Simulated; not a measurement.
```json
{"subject": "Lattice dynamics of AgCl(001) slab, 2 layers", "lattice_ang": [[2.4765, 2.4765, 0.0], [-2.4765, 2.4765, 0.0], [0.0, 0.0, 31.1389]], "atoms": [["Ag", 1.0, 0.0, 0.2286], ["Ag", 0.5, 0.5, 0.278], ["Cl", 0.5, 0.5, 0.1943], ["Cl", 0.0, 1.0, 0.3123]], "method": "DFT LDA, scalar-relativistic, plane waves, PAW; PAW set soft_1", "program": "unnamed code", "settings_of_one_run": "cutoff 420 eV, 8×8×1 k-mesh, 4×4×1 q-mesh, fixed occupations, PAW set soft 1", "cost": "4 runs, 7.1 min in all on 8 threads of Arm Neoverse V1, shared host (the runs of this entry)", "notes": "Values taken over the cell’s volume include its vacuum. The program’s warnings: phonon interpolation lacks dipole term, symmetry narrowed by fft grid and vibrations at or below zero. In a sheet or slab the interpolated bending branch near Γ is rough, since the rotational sum rule isn’t imposed. The interpolation holds no dipole term, so the longitudinal optical branches lack the steep rise from Γ that a polar sheet shows. The PAW files were made for PBE and serve the other functionals too. The starting cell was built on a prototype and not taken from a measurement. These are harmonic frequencies at zero temperature: anharmonic shifts, linewidths and thermal expansion are left out.", "results": {"space_group_within_0p01_a": "P4/nmm", "area_per_atom": "3.07 Å²", "gap_on_the_k_mesh": "1.38 eV", "highest_optical_mode_at_the_zone_centre_no_lo_to_term": "210 cm⁻¹", "lowest_optical_zone_centre_mode": "39.8 cm⁻¹", "largest_born_charge_third_of_the_trace": "1.03 e", "lowest_mode_on_the_q_mesh_acoustic_modes_at_gamma_apart": "-73.4 cm⁻¹", "highest_frequency_on_the_path_or_at_a_solved_wavevector": "212 cm⁻¹", "imaginary_modes_on_the_4x4x1_q_mesh": "yes"}}
```

[Logs are printed without paths, hosts, clocks, repeated set-up lines and the standing remarks that a program may print on its own settings, such as how far it seeks lower states.]

[Hosts, paths, dates, database ids (printed as entryN), source tags and the programs' standing remarks are cut or masked in the printed files.]
